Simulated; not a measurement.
## HfInSi in the AlB2 type: lattice stability ahead of a resistivity run

Question: is the lattice of HfInSi in the AlB2 type stable, and if so, what are its coupling constant and resistivity?

Program: an electronic-structure code. Level of theory: DFT PBEsol, scalar-relativistic, plane waves, PAW; PAW set soft_1. Results are calculated unless marked as measured.

The structure was built from a prototype and need not be the compound's stable phase.

## 1. The starting structure

The structure is hexagonal, space group P-6m2 (No. 187). The conventional cell has a = 4.224 Å, b = 4.224 Å, c = 4.436 Å, α = 90.00°, β = 90.00°, γ = 120.00°. Nearest to Hf lie 6 In at 3.30 Å and 6 Si at 3.30 Å. Nearest to Si lie 3 In at 2.44 Å and 6 Hf at 3.30 Å. Nearest to In lie 3 Si at 2.44 Å and 6 Hf at 3.30 Å. Farther neighbours are not listed.

## 2. Relaxation

Lattice constant and positions set the bands and the force constants, so the cell is relaxed first.

input.yaml

```yaml
crystal:
  lattice:
    - [4.22431, 0.0, 0.0]
    - [-2.11216, 3.65836, 0.0]
    - [0.0, 0.0, 4.43553]
  atoms:
    - { symbol: Hf, position: [0.0, 0.0, 0.0] }
    - { symbol: Si, position: [0.33333333, 0.66666667, 0.5] }
    - { symbol: In, position: [0.66666667, 0.33333333, 0.5] }
kpoints:
  mp_grid: { grid: [9, 9, 8] }
hamiltonian:
  xc: pbesol
  pseudopotentials: { kind: paw, paw: { folder: soft_1 }, xc_functional: pbe }
scf:
  occupations: { method: gaussian, width: 0.1 }
output:
  forces: true
  stress: true
  eigenvalues: true
relax:
  adjacent_minimum: "off"
  f_tol: 0.005
  max_steps: 80
  cell: { stress_tol: 0.05 }
```

Launch:

```sh
> dft run input.yaml --threads 4 --pin off --max-ram 12288MiB --backend cpu --events-out ev --progress --plain --runs-dir out
```

Numbers of over 12 decimals in the logs are rounded to 6 here.

What it wrote:

```text
Engine: dft, x86_64-unknown-linux-gnu
Pseudopotentials: kind: paw
Pseudopotential: Hf, paw, valence charge 26, recommended cutoff 420 eV (normal), soft_1/Hf.paw
Pseudopotential: Si, paw, valence charge 4, recommended cutoff 420 eV (normal), soft_1/Si.paw
Pseudopotential: In, paw, valence charge 13, recommended cutoff 420 eV (normal), soft_1/In.paw
Functional definition: PBEsol
  exchange = pbesol_x
  correlation = pbesol_c
Crystal: 3 atoms, lattice volume = 68.547 Å³
Basis set: ecut = 420 eV, 1329 PW (Γ), exchange–correlation on 60×60×60 points (8 copies of the dense FFT grid, shifted against one another)
Bands: 26, of which v1, the nominal top of the filled ones, is band 22 counted from 1 (21 counted from 0)
Symmetry: 12 space group operations
Space group: P-6m2 (ITA 187), of the structure as read, at distance tolerance 4.1e-5 Å
k-points: 60 of 648 (time reversal used)
Non-local potential: Hf, projectors of the file, l = 0: 3, l = 1: 2, l = 2: 2, l = 3: 3
Non-local potential: Si, projectors of the file, l = 0: 2, l = 1: 2, l = 2: 1
Non-local potential: In, projectors of the file, l = 0: 2, l = 1: 2, l = 2: 2, l = 3: 1
PAW form: soft (Blöchl's): semilocal exchange-correlation on the pseudo side does not see the compensation charge
PAW frozen core: Hf, regenerated for the run's functional, and the local potential with it (the file was generated under x = pbe(κ = 0.804, μ = 0.219515), c = pbe(β = 0.066725))
PAW frozen core: Si, regenerated for the run's functional, and the local potential with it (the file was generated under x = pbe(κ = 0.804, μ = 0.219515), c = pbe(β = 0.066725))
PAW frozen core: In, regenerated for the run's functional, and the local potential with it (the file was generated under x = pbe(κ = 0.804, μ = 0.219515), c = pbe(β = 0.066725))
PAW one-centre angular grid: Hf, 590 points (default); XC on 64 Gauss nodes
PAW one-centre angular grid: Si, 110 points (default); XC on 64 Gauss nodes
PAW one-centre angular grid: In, 590 points (default); XC on 64 Gauss nodes
Initial density: superposition of atomic densities (chi_scale 0.1, normalization cell, long waves kept (reshape's long-wave potential 0.00 eV rms))
Initial wavefunctions: pseudopotential atomic-orbital guess
Functional: x = pbesol(κ = 0.804, μ = 0.123457), c = pbesol(β = 0.046)
SCF iter   1: F=—  HF=-21744.469004 eV  |F-HF|=—  |Δ(HF+E_count)|=         —  Δρ=3.53e-2  dr2=1.09e0  ethr=3.10e-3  ⟨swp⟩=6.0  Hψ=6518  notcnv=0
preconditioner: auto → Kerker (q_TF=auto, 2.524 Å⁻¹)  [metal: Δε(μ)=0.011 eV  Ē_g=12.079 eV  σ=0.100 eV  W_gap=0.06  n_scr=20 (ndim 8)  ℏωp=26.5 eV  f_vac=0.000  D(μ)=3.49/eV (n_scr^D=28)]
SCF iter   2: F=—  HF=-21744.136691 eV  |F-HF|=—  |Δ(HF+E_count)|=   3.32e-1  Δρ=1.89e-2  dr2=2.72e-1  ethr=2.54e-3  ⟨swp⟩=2.0  Hψ=3348  notcnv=0  defer=6
SCF iter   3: F=—  HF=-21744.081536 eV  |F-HF|=—  |Δ(HF+E_count)|=   5.52e-2  Δρ=6.63e-3  dr2=3.04e-2  ethr=6.32e-4  ⟨swp⟩=2.0  Hψ=2860  notcnv=0  defer=6
SCF iter   4: F=—  HF=-21744.077891 eV  |F-HF|=—  |Δ(HF+E_count)|=   3.64e-3  Δρ=2.52e-3  dr2=4.68e-3  ethr=7.07e-5  ⟨swp⟩=2.0  Hψ=2864  notcnv=0  defer=6
SCF iter   5: F=—  HF=-21744.073049 eV  |F-HF|=—  |Δ(HF+E_count)|=   4.84e-3  Δρ=7.47e-4  dr2=4.51e-4  ethr=1.09e-5  ⟨swp⟩=2.0  Hψ=2858  notcnv=0  defer=6
SCF iter   6: F=—  HF=-21744.073010 eV  |F-HF|=—  |Δ(HF+E_count)|=   3.92e-5  Δρ=1.67e-4  dr2=3.06e-5  ethr=1.05e-6  ⟨swp⟩=2.0  Hψ=2855  notcnv=0  defer=6
SCF iter   7: F=—  HF=-21744.072987 eV  |F-HF|=—  |Δ(HF+E_count)|=   2.28e-5  Δρ=3.50e-5  dr2=1.41e-6  ethr=7.11e-8  ⟨swp⟩=2.0  Hψ=2858  notcnv=0  defer=6
SCF iter   8: F=—  HF=-21744.072987 eV  |F-HF|=—  |Δ(HF+E_count)|=   2.01e-7  Δρ=1.85e-5  dr2=3.89e-7  ethr=3.28e-9  ⟨swp⟩=2.0  Hψ=2816  notcnv=0  defer=6
SCF iter   9: F=-21744.072987 eV  HF=-21744.072987 eV  |F-HF|=2.82e-9  |Δ(HF+E_count)|=   1.27e-7  Δρ=3.97e-6  dr2=1.60e-8  ethr=2.33e-10  ⟨swp⟩=3.6  Hψ=6931  notcnv=0
SCF 1 converged in 9 iterations: F = -21744.072987 eV  dr2 = 1.60e-8
  greatest PAW one-centre occupation: 0.998 electrons in one spin orbital (limit 2), on the Hf atom at site 0 (counted from 0), in its partial waves of l = 3
relax step   1: F+E_penalty+E_count = -21744.07298682 eV  Δ(F+E_penalty+E_count) = +0.000e0 eV  max|allowed force component| = 4.780e-17 eV/Å  Δτ_max = 0.0000 Å  P = -6.388 GPa  Ω = 68.547 Å³  (9 SCF iters, dr2 threshold 1.00e-7 eV, accepted)
Crystal: 3 atoms, lattice volume = 65.329 Å³
Basis set: ecut = 420 eV, 1233 PW (Γ), exchange–correlation on 60×60×60 points (8 copies of the dense FFT grid, shifted against one another)
Initial density: handed on by an earlier stage of this run
Initial wavefunctions: those handed on with the density
iter 1 solved again at ethr=3.75e-5 eV; its pass at ethr=3.10e-3 eV (dr2=1.61e-2 eV) is discarded
SCF iter   1: F=—  HF=-21744.448132 eV  |F-HF|=—  |Δ(HF+E_count)|=         —  Δρ=3.49e-3  dr2=1.64e-2  ethr=3.75e-5  ⟨swp⟩=2.0  Hψ=10122  notcnv=0
preconditioner: auto → Kerker (q_TF=auto, 2.545 Å⁻¹)  [metal: Δε(μ)=0.014 eV  Ē_g=12.563 eV  σ=0.100 eV  W_gap=0.08  n_scr=20 (ndim 8)  ℏωp=27.2 eV  f_vac=0.000  D(μ)=2.75/eV (n_scr^D=20)]
SCF iter   2: F=—  HF=-21744.444853 eV  |F-HF|=—  |Δ(HF+E_count)|=   3.28e-3  Δρ=2.05e-3  dr2=5.65e-3  ethr=3.75e-5  ⟨swp⟩=2.0  Hψ=1666  notcnv=0
SCF iter   3: F=—  HF=-21744.443376 eV  |F-HF|=—  |Δ(HF+E_count)|=   1.48e-3  Δρ=4.45e-4  dr2=2.91e-4  ethr=1.31e-5  ⟨swp⟩=2.0  Hψ=2362  notcnv=0
SCF iter   4: F=—  HF=-21744.443304 eV  |F-HF|=—  |Δ(HF+E_count)|=   7.17e-5  Δρ=3.83e-4  dr2=1.57e-4  ethr=6.78e-7  ⟨swp⟩=3.0  Hψ=3218  notcnv=0
SCF iter   5: F=—  HF=-21744.443213 eV  |F-HF|=—  |Δ(HF+E_count)|=   9.11e-5  Δρ=1.14e-4  dr2=1.60e-5  ethr=3.66e-7  ⟨swp⟩=2.0  Hψ=2824  notcnv=0
SCF iter   6: F=—  HF=-21744.443210 eV  |F-HF|=—  |Δ(HF+E_count)|=   2.97e-6  Δρ=6.00e-5  dr2=3.34e-6  ethr=3.72e-8  ⟨swp⟩=2.0  Hψ=2858  notcnv=0
SCF iter   7: F=-21744.443209 eV  HF=-21744.443209 eV  |F-HF|=2.12e-7  |Δ(HF+E_count)|=   1.20e-6  Δρ=1.59e-5  dr2=1.71e-7  ethr=6.98e-10  ⟨swp⟩=6.5  Hψ=10174  notcnv=0
SCF 2 converged in 7 iterations: F = -21744.443209 eV  dr2 = 1.71e-7
relax step   2: F+E_penalty+E_count = -21744.44320851 eV  Δ(F+E_penalty+E_count) = -3.702e-1 eV  max|allowed force component| = 1.079e-16 eV/Å  Δτ_max = 0.0000 Å  P = -4.997 GPa  Ω = 65.329 Å³  energy of the carried Pulay correction = +3.866e-4 eV  (7 SCF iters, dr2 threshold 3.00e-7 eV, accepted)
Crystal: 3 atoms, lattice volume = 62.572 Å³
Basis set: ecut = 420 eV, 1207 PW (Γ), exchange–correlation on 60×60×60 points (8 copies of the dense FFT grid, shifted against one another)
[...]
relax step   6: F+E_penalty+E_count = -21745.27418658 eV  Δ(F+E_penalty+E_count) = -6.941e-2 eV  max|allowed force component| = 3.238e-17 eV/Å  Δτ_max = 0.0000 Å  P = +0.278 GPa  Ω = 57.381 Å³  energy of the carried Pulay correction = +1.449e-3 eV  (7 SCF iters, dr2 threshold 3.00e-7 eV, accepted)
relax step   7: F+E_penalty+E_count = -21745.47634348 eV  Δ(F+E_penalty+E_count) = -2.022e-1 eV  max|allowed force component| = 1.018e-16 eV/Å  Δτ_max = 0.0000 Å  P = +0.733 GPa  Ω = 56.187 Å³  energy of the carried Pulay correction = +1.628e-3 eV  (8 SCF iters, dr2 threshold 3.00e-7 eV, accepted)
relax step   8: F+E_penalty+E_count = -21745.67337776 eV  Δ(F+E_penalty+E_count) = -1.970e-1 eV  max|allowed force component| = 1.573e-16 eV/Å  Δτ_max = 0.0000 Å  P = +2.935 GPa  Ω = 54.622 Å³  energy of the carried Pulay correction = +1.861e-3 eV  (7 SCF iters, dr2 threshold 3.00e-7 eV, accepted)
relax step   9: F+E_penalty+E_count = -21745.66469474 eV  Δ(F+E_penalty+E_count) = +8.683e-3 eV  max|allowed force component| = 5.551e-17 eV/Å  Δτ_max = 0.0000 Å  P = -2.106 GPa  Ω = 57.304 Å³  energy of the carried Pulay correction = +1.512e-3 eV  (8 SCF iters, dr2 threshold 3.00e-7 eV, rejected (line search))
relax step  10: F+E_penalty+E_count = -21745.71193717 eV  Δ(F+E_penalty+E_count) = -3.856e-2 eV  max|allowed force component| = 2.714e-16 eV/Å  Δτ_max = 0.0000 Å  P = -0.835 GPa  Ω = 56.465 Å³  energy of the carried Pulay correction = +1.615e-3 eV  (9 SCF iters, accepted)
relax step  11: F+E_penalty+E_count = -21745.71407455 eV  Δ(F+E_penalty+E_count) = -2.137e-3 eV  max|allowed force component| = 5.243e-17 eV/Å  Δτ_max = 0.0000 Å  P = -0.027 GPa  Ω = 56.052 Å³  energy of the carried Pulay correction = +1.672e-3 eV  (6 SCF iters, dr2 threshold 3.00e-7 eV, accepted)
relax step  12: F+E_penalty+E_count = -21745.71583016 eV  Δ(F+E_penalty+E_count) = -1.756e-3 eV  max|allowed force component| = 3.084e-17 eV/Å  Δτ_max = 0.0000 Å  P = +0.045 GPa  Ω = 56.052 Å³  stress off target by 8.64e-2 GPa  SCF on the basis re-selected at this cell (its energy is not comparable with the rows above)  (6 SCF iters)
relax step  13: F+E_penalty+E_count = -21745.71584020 eV  Δ(F+E_penalty+E_count) = -1.004e-5 eV  max|allowed force component| = 1.727e-16 eV/Å  Δτ_max = 0.0000 Å  P = +0.001 GPa  Ω = 56.077 Å³  energy of the carried Pulay correction = -3.702e-6 eV  (6 SCF iters, dr2 threshold 1.87e-8 eV, accepted)
iter 1 solved again at ethr=4.01e-8 eV; its pass at ethr=3.10e-3 eV (dr2=1.72e-5 eV) is discarded
SCF iter   1: F=—  HF=-21745.715854 eV  |F-HF|=—  |Δ(HF+E_count)|=         —  Δρ=9.37e-7  dr2=1.28e-10  ethr=4.01e-8  ⟨swp⟩=3.4  Hψ=11427  notcnv=0
eigensolver tolerance schedule: the retry pair's looser diagonalisation over-reported the residual by 135009.93 of it (diagonalisation noise at an unbounded share of the residual, at the tolerance the schedule requests for it); recorded, not acted on — ethr = c·dr2/N_el stays at c = 1.0e-1
SCF iter   2: F=—  HF=-21745.715844 eV  |F-HF|=—  |Δ(HF+E_count)|=   9.44e-6  Δρ=5.17e-7  dr2=7.28e-11  ethr=1.00e-12  ⟨swp⟩=3.7  Hψ=4414  notcnv=0
iter 3 did not close the SCF: its close was put off for the readings that it lacked (scf_convergence_deferred on its scf_iter line)
SCF iter   3: F=-21745.715844 eV  HF=-21745.715844 eV  |F-HF|=7.28e-12  |Δ(HF+E_count)|=  3.64e-12  Δρ=2.36e-7  dr2=7.19e-12  ethr=1.00e-12  ⟨swp⟩=1.0  Hψ=1560  notcnv=0
iter 4 did not close the SCF: its close was put off for the readings that it lacked (scf_convergence_deferred on its scf_iter line)
SCF iter   4: F=-21745.715844 eV  HF=-21745.715844 eV  |F-HF|=3.64e-12  |Δ(HF+E_count)|=  7.28e-12  Δρ=7.39e-8  dr2=1.39e-12  ethr=1.00e-12  ⟨swp⟩=1.0  Hψ=1560  notcnv=0
iter 5 did not close the SCF: its close was put off for the readings that it lacked (scf_convergence_deferred on its scf_iter line)
SCF iter   5: F=-21745.715844 eV  HF=-21745.715844 eV  |F-HF|=7.28e-12  |Δ(HF+E_count)|=  3.64e-12  Δρ=1.95e-8  dr2=7.38e-14  ethr=1.00e-12  ⟨swp⟩=1.0  Hψ=1560  notcnv=0
iter 6 did not close the SCF: its close was put off for the readings that it lacked (scf_convergence_deferred on its scf_iter line)
SCF iter   6: F=-21745.715844 eV  HF=-21745.715844 eV  |F-HF|=1.09e-11  |Δ(HF+E_count)|=  1.09e-11  Δρ=1.19e-8  dr2=3.65e-14  ethr=1.00e-12  ⟨swp⟩=1.0  Hψ=1560  notcnv=0
SCF iter   7: F=-21745.715844 eV  HF=-21745.715844 eV  |F-HF|=3.64e-12  |Δ(HF+E_count)|=  1.09e-11  Δρ=4.80e-9  dr2=4.57e-15  ethr=1.00e-12  ⟨swp⟩=3.3  Hψ=5808  notcnv=0
SCF 14 converged in 7 iterations: F = -21745.715844 eV  dr2 = 4.57e-15
relax step  14: F+E_penalty+E_count = -21745.71584420 eV  Δ(F+E_penalty+E_count) = -3.999e-6 eV  max|allowed force component| = 8.943e-17 eV/Å  Δτ_max = 0.0000 Å  P = +0.001 GPa  Ω = 56.077 Å³  stress off target by 3.77e-3 GPa  SCF on the basis re-selected at this cell (its energy is not comparable with the rows above)  (7 SCF iters)
basis re-selected at this cell: Δ(F+E_penalty+E_count) = -3.999e-6 eV, ΔP = +0.000 GPa vs the last step (what re-selecting the basis moved, of the pressure what is left beyond the Pulay correction that the steps carried, after the strain that the cell walked since its last selection, with what the two solves' SCF thresholds leave and, on support functions, any second-order correction that the steps lacked; it is no m [...]
SCF converged after 7 iterations
Free energy (F): -21745.715844 eV
Harris-Foulkes:  -21745.715844 eV  (|F-HF|=3.64e-12)
Internal energy: -21745.701158 eV  (E = F + TS)
E sigma→0 (E₀):  -21745.708501 eV
Entropy (-TS):   -0.014687 eV (-4.896 meV/atom)
Fermi energy:    15.173817 eV
--- Per-component energies (eV) ---
  E_band       = -20.106704
  E_kinetic    = 672.643862
  E_local      = -8469.991000  (includes V_loc(G=0)·N_el)
  E_nonlocal   = 414.180252
  E_hartree    = 4047.603312
  E_xc         = -464.389401
  E_vxc        = -395.069638  (∫ρ·V_xc dr)
  E_paw        = -12209.793743  (= ΣΔE_a)
  E_vpaw       = -337.077091  (= ΣTr[D̂ρ^β])
  E_aug_tail   = 0.000289  (compensation charges beyond the density's cutoff)
  E_ewald      = -5737.473249
  E_core_change = 1.518520  (= ΣΔE_core)
  E_smearing   = -0.014687  (= −TS)
  E_closure    = 0.000000  (closes the sum)
  Σ components = -21745.715844   (vs F -21745.715844, Δ=0.00e0)
--- Forces (eV/Å), atoms counted from 1 ---
  atom   1  Hf    -0.00000000    -0.00000000     0.00000000
  atom   2  Si     0.00000000    -0.00000000     0.00000000
  atom   3  In    -0.00000000     0.00000000     0.00000000
  max |Σ_I F_I| component: 4.63e-17 eV/Å
--- Stress (GPa, compression-positive) ---
       -0.001005       0.000000       0.000000
       -0.000000      -0.001005       0.000000
        0.000000       0.000000       0.003767
  P = ⅓ Tr σ = 0.0006 GPa (0.006 kbar)
--- Band table (eV; the first three rows and the last of 60) ---
  k-point 0: bands = [... 18 lower, 11.0355, 11.3961, 13.2426, 15.4570, 15.4570, 19.2998, 19.2998, 20.2420]
  k-point 1: bands = [... 18 lower, 11.3305, 11.6839, 13.8016, 15.1031, 15.1031, 17.7861, 19.4392, 19.4392]
  k-point 2: bands = [... 18 lower, 12.1799, 12.4989, 13.5900, 14.2963, 14.2963, 16.8807, 19.1035, 19.1035]
  k-point 59: bands = [... 18 lower, 11.2293, 12.1807, 12.7825, 14.9912, 15.9897, 17.0813, 17.5127, 17.8966]
--- Relaxed structure (12 steps of the walk, 11 accepted, 2 SCFs on fresh bases) ---
  F+E_penalty+E_count = -21745.71584420 eV   max|allowed force component| = 8.943e-17 eV/Å   (the final SCF, on the basis selected at the relaxed cell)
  cell:  # Å, volume = 56.0766 Å³
    - [4.737296, 3.2373085133121907e-6, 0.0]
    - [-2.368651, 4.102617, 0.0]
    - [0.0, 0.0, 2.885296]
  atoms:
    - { symbol: Hf, position: [0, 0, 0.0] }
    - { symbol: Si, position: [0.333333, 0.666667, 0.5] }
    - { symbol: In, position: [0.666667, 0.333333, 0.5] }
```

The job ended after 16 s (4 threads of AMD EPYC 9B45 (Zen 5), shared host; peak memory 0.55 GiB; 58 s of CPU time).

Step by step:

| step | energy less that of the first step (eV) | largest force component (eV/Å) | pressure (GPa) | volume (Å³) |
| --- | --- | --- | --- | --- |
| 1 | 0.0000 | 0.0000 | -6.39 | 68.55 |
| 2 | -0.3702 | 0.0000 | -5.00 | 65.33 |
| 3 | -0.7036 | 0.0000 | -3.45 | 62.57 |
| 4 | -0.9686 | 0.0000 | -1.85 | 60.23 |
| 5 | -1.1318 | 0.0000 | 0.18 | 58.08 |
| 6 | -1.2012 | 0.0000 | 0.28 | 57.38 |
| 7 | -1.4034 | 0.0000 | 0.73 | 56.19 |
| 8 | -1.6004 | 0.0000 | 2.93 | 54.62 |
| 9 | -1.5917 | 0.0000 | -2.11 | 57.30 |
| 10 | -1.6390 | 0.0000 | -0.83 | 56.46 |
| 11 | -1.6411 | 0.0000 | -0.03 | 56.05 |
| 12* | -1.6428 | 0.0000 | 0.05 | 56.05 |
| 13 | -1.6429 | 0.0000 | 0.00 | 56.08 |
| 14* | -1.6429 | 0.0000 | 0.00 | 56.08 |

Relaxation steps marked * repeat the geometry before them on a plane-wave basis chosen anew for their cell, so energy and pressure can jump there. Relaxation step 9 was tried and not accepted.

Forces are held to the 12 operations that the run works with; a distortion that breaks them can't arise in this run.

| cell as run | before | after | change |
| --- | --- | --- | --- |
| a (Å) | 4.224 | 4.737 | +12.1 % |
| b (Å) | 4.224 | 4.737 | +12.1 % |
| c (Å) | 4.436 | 2.885 | -35.0 % |
| volume (Å³/atom) | 22.85 | 18.69 | -18.2 % |

The relaxed structure:

```xyz
3
Lattice="4.7373 0.0000 0.0000 -2.3687 4.1026 0.0000 0.0000 0.0000 2.8853" Properties=species:S:1:pos:R:3 pbc="T T T"
Hf    0.0000    0.0000    0.0000
Si    0.0000    2.7351    1.4426
In    2.3686    1.3675    1.4426
```

Numbers from this step:

```yaml
pressure: 5.86e-4 GPa
volume_per_atom: 18.69 Å³/atom
metallic_on_mesh: yes
gap_on_the_k_mesh: 0 eV
```

The largest force is now zero by symmetry and the largest stress component 0.0038 GPa.

## 3. Relaxation

The relaxation is repeated from the new cell as a check.

input.yaml, the sections that differ from step 2:

```yaml
crystal:
  lattice:
    - [4.7372958428, 3.2373e-06, 0.0]
    - [-2.368650725, 4.1026169264, 0.0]
    - [0.0, 0.0, 2.8852957148]
  atoms:
    - { symbol: Hf, position: [0.0, 0.0, 0.0] }
    - { symbol: Si, position: [0.3333333333, 0.6666666667, 0.5] }
    - { symbol: In, position: [0.6666666667, 0.3333333333, 0.5] }
kpoints:
  mp_grid: { grid: [9, 9, 10] }
# hamiltonian, scf, output, relax: as in step 2
```

What it wrote:

```text
[the first part of the log is left out]
  E_paw        = -12209.854893  (= ΣΔE_a)
  E_vpaw       = -337.177502  (= ΣTr[D̂ρ^β])
  E_aug_tail   = 0.000287  (compensation charges beyond the density's cutoff)
  E_ewald      = -5732.563918
  E_core_change = 1.518520  (= ΣΔE_core)
  E_smearing   = -0.016414  (= −TS)
  E_closure    = 0.000000  (closes the sum)
  Σ components = -21745.697935   (vs F -21745.697935, Δ=0.00e0)
[...]
--- Stress (GPa, compression-positive) ---
       -0.002658      -0.000000       0.000000
       -0.000000      -0.002658       0.000000
        0.000000       0.000000      -0.016788
  P = ⅓ Tr σ = -0.0074 GPa (-0.074 kbar)
--- Band table (eV; the first three rows and the last of 72) ---
[...]
--- Relaxed structure (4 steps of the walk, 4 accepted, 1 SCFs on fresh bases) ---
[...]
cell:  # Å, volume = 55.9432 Å³
    - [4.755604, 3.2498203451149604e-6, 0.0]
    - [-2.377805, 4.118472, 0.0]
    - [0.0, 0.0, 2.856308]
  atoms:
    - { symbol: Hf, position: [0, 0, 0.0] }
    - { symbol: Si, position: [0.333333, 0.666667, 0.500000] }
    - { symbol: In, position: [0.666667, 0.333333, 0.500000] }
```

Wall time 5 s (4 threads); peak memory 0.54 GiB; 18 s of CPU time.

Step by step:

| step | energy less that of the first step (eV) | largest force component (eV/Å) | pressure (GPa) | volume (Å³) |
| --- | --- | --- | --- | --- |
| 1 | 0.0000 | 0.0000 | -0.33 | 56.08 |
| 2 | -0.0020 | 0.0000 | 0.57 | 55.63 |
| 3 | -0.0024 | 0.0000 | -0.19 | 56.05 |
| 4 | -0.0025 | 0.0000 | -0.01 | 55.94 |
| 5 | -0.0025 | 0.0000 | -0.01 | 55.94 |

The log counts 1 steps on a newly chosen plane-wave basis, not all of them marked here; energy and pressure can jump at such steps.

| conventional cell, symmetrised | before | after | change |
| --- | --- | --- | --- |
| a (Å) | 4.737 | 4.756 | +0.4 % |
| b (Å) | 4.737 | 4.756 | +0.4 % |
| c (Å) | 2.885 | 2.856 | -1.0 % |
| volume (Å³/atom) | 18.69 | 18.65 | -0.2 % |

The relaxed structure:

```cif
data_structure
_symmetry_space_group_name_H-M 'P 1'
_symmetry_Int_Tables_number 1
_cell_length_a 4.7556
_cell_length_b 4.7556
_cell_length_c 2.8563
_cell_angle_alpha 90.000
_cell_angle_beta 90.000
_cell_angle_gamma 120.000
_cell_volume 55.94
loop_
_atom_site_label
_atom_site_type_symbol
_atom_site_fract_x
_atom_site_fract_y
_atom_site_fract_z
_atom_site_occupancy
Hf1 Hf 0.00000 0.00000 0.00000 1
Si2 Si 0.33333 0.66667 0.50000 1
In3 In 0.66667 0.33333 0.50000 1
```

Numbers from this step:

```
pressure        : -0.007368 GPa
volume per atom : 18.65 Å³/atom
```

The largest force is now zero by symmetry and the largest stress component 0.017 GPa.

(Continued in part 2 of 3.)

[Logs are printed without paths, hosts, clocks, repeated set-up lines and the standing remarks that a program may print on its own settings, such as how far it seeks lower states.]

[Hosts, paths, dates, database ids (printed as entryN), source tags and the programs' standing remarks are cut or masked in the printed files.]
